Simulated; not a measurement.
Computed results, one entry a study.

### Simulated STM of C6H6 on 1T-SnS2, top site

The cell holds 39 atoms: 18 S, 9 Sn, 6 C and 6 H. Cell: a = 11.100 Å, b = 11.100 Å, c = 21.915 Å, α = 90.0°, β = 90.0°, γ = 120.0°. Vacuum lies along c.

| Item | Value |
| --- | --- |
| method | plane-wave DFT, PBE-D3(BJ), built-in PAW; Tersoff-Hamann images (and 3 further levels or steps) |
| program | unnamed code |
| settings of one run | cutoff 600 eV, 6×6×1 k-mesh, Fermi-Dirac occupations, smearing width 0.05 eV, surface C6H6 on 1T-SnS2, top site, biases (-0.8, -2, -3, 0.8, 2, 3) V, heights (2.5, 4) Å, PAW set soft 2 |
| cost | 6 runs, 56 min in all on 4 threads of Arm Neoverse V1, shared host (the runs of this entry) |
| notes | The program’s warnings: slots ram shed and xc potential rough in thin density. The in-plane cell was held at the value typed in, not relaxed, and the relaxation gained so much energy that the layers are far from their start; the cell may be too small for them. Spin-orbit coupling is left out, which matters for the bands of elements this heavy. |
| filled states, sample bias -3 V, setpoint the mean density at 4 Å | corrugation 2.9 Å, highest over C |
| empty states, sample bias +0.8 V, setpoint the mean density at 4 Å | corrugation 3.0 Å, highest 0.9 Å off the nearest upper atom (C) |
| empty states, sample bias +2 V, setpoint the mean density at 4 Å | corrugation 1.4 Å, highest 0.7 Å off the nearest upper atom (C) |
| empty states, sample bias +3 V, setpoint the mean density at 4 Å | corrugation 1.4 Å, highest 0.7 Å off the nearest upper atom (C) |

The bright spots lie over C in the filled states and over a point to the side of C in the empty states, with corrugations from 1.4 to 3.0 Å. Between 3 and 5 Å the density falls as exp(−2κz) with κ from 1.17 to 1.50 Å⁻¹, so the current drops by a factor of 10 to 20 per ångström.

[Hosts, paths, dates, database ids (printed as entryN), source tags and the programs' standing remarks are cut or masked in the printed files.]
